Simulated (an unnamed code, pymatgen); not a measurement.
# From a powder pattern to the unit cell

A single-phase powder gives the lines below with Mo Kα1 X-rays, λ = 0.7093 Å. Its formula is NiSn5. Its calculated density is 7.45 g/cm³.

Simulated with pymatgen: kinematic powder X-ray diffraction, neutral independent atoms without anomalous dispersion, Lorentz-polarisation factor of an unpolarised beam without monochromator; isotropic B of 0.84 Å² (Sn) and 1.18 Å² (Ni). The library's third form-factor coefficient of Sn was corrected from 2.118 to 2.78. Listed are lines of intensity 0.1 or more between 1° and 20°.

| 2θ (°) | d (Å) | I |
| --- | --- | --- |
| 4.560 | 8.9137 | 7.9 |
| 7.959 | 5.1105 | 1.4 |
| 9.128 | 4.4568 | 6.4 |
| 9.176 | 4.4335 | 7.0 |
| 12.122 | 3.3589 | 14.7 |
| 12.966 | 3.1411 | 4.1 |
| 13.711 | 2.9712 | 16.7 |
| 14.494 | 2.8113 | 4.6 |
| 15.232 | 2.6760 | 4.0 |
| 15.872 | 2.5686 | 20.4 |
| 15.956 | 2.5552 | 37.5 |
| 16.556 | 2.4632 | 100.0 |
| 16.603 | 2.4563 | 0.7 |
| 17.156 | 2.3778 | 12.7 |
| 18.315 | 2.2284 | 3.1 |
| 18.412 | 2.2167 | 2.2 |
| 18.937 | 2.1559 | 10.6 |
| 19.997 | 2.0427 | 10.9 |

**Task.** Index the lines, give the cell and say what the absences tell of the space group.

The lines index on orthorhombic axes, where 1/d² = h²/a² + k²/b² + l²/c². Least squares over the listed lines gives 1/a² = 0.098209, 1/b² = 0.003147 and 1/c² = 0.038289 Å⁻².

```
2θ (°)  1/d² obs  hkl  1/d² calc
 4.560   0.01258  020    0.01259
 7.959   0.03829  001    0.03829
 9.128   0.05034  040    0.05034
 9.176   0.05087  021    0.05087
12.122   0.08864  041    0.08863
12.966   0.10136  110    0.10136
13.711   0.11328  060    0.11327
14.494   0.12652  130    0.12653
15.232   0.13965  111    0.13964
15.872   0.15156  061    0.15156
15.956   0.15316  002    0.15316
16.556   0.16481  131    0.16482
16.603   0.16574  022    0.16574
17.156   0.17688  150    0.17687
18.315   0.20138  080    0.20138
18.412   0.20350  042    0.20350
18.937   0.21516  151    0.21516
19.997   0.23967  081    0.23967
```

Cell: a = 3.1910 Å, b = 17.8273 Å, c = 5.1105 Å; volume 290.7 Å³. The axes may be named in another order, which changes the symbols below.

All indices obey h+k=2n, so the lattice is C-centred (C). The space group sets no further condition on zones or rows. Absences alone leave C222, Cmm2, C2mm, Cm2m and Cmmm; intensities must choose among them.

Z = ρV/(1.6605 M) = 7.45 × 290.7/(1.6605 × 652.24) = 2.00, so Z = 2.

Structure used (NiSn₅, Cmmm (no. 65)):

| site | atom | x | y | z |
| --- | --- | --- | --- | --- |
| 4j | Sn | 1/2 | 0.1187 | 1/2 |
| 4i | Sn | 0 | 0.8270 | 0 |
| 2b | Sn | 1/2 | 0 | 0 |
| 2d | Ni | 0 | 0 | 1/2 |

A made-up structure: cell and coordinates come from a PBEsol relaxation of a made-up starting structure.

Measured cost of the runs behind these results (NiSn5), all on 4 threads of Arm Neoverse V1, shared host:

| program | run | level | atoms | k-mesh | cutoff | wall time |
| --- | --- | --- | --- | --- | --- | --- |
| pymatgen | X-ray powder pattern | – | – | – | – | 1.4 s |
| unnamed code | cell relaxation | PBEsol, spin-polarised | 6 | 5×8×8 | 420 eV | 9.6 min |

[Logs are printed without paths, hosts, clocks, repeated set-up lines and the standing remarks that a program may print on its own settings, such as how far it seeks lower states.]

[A formula made up here can match a known compound.]
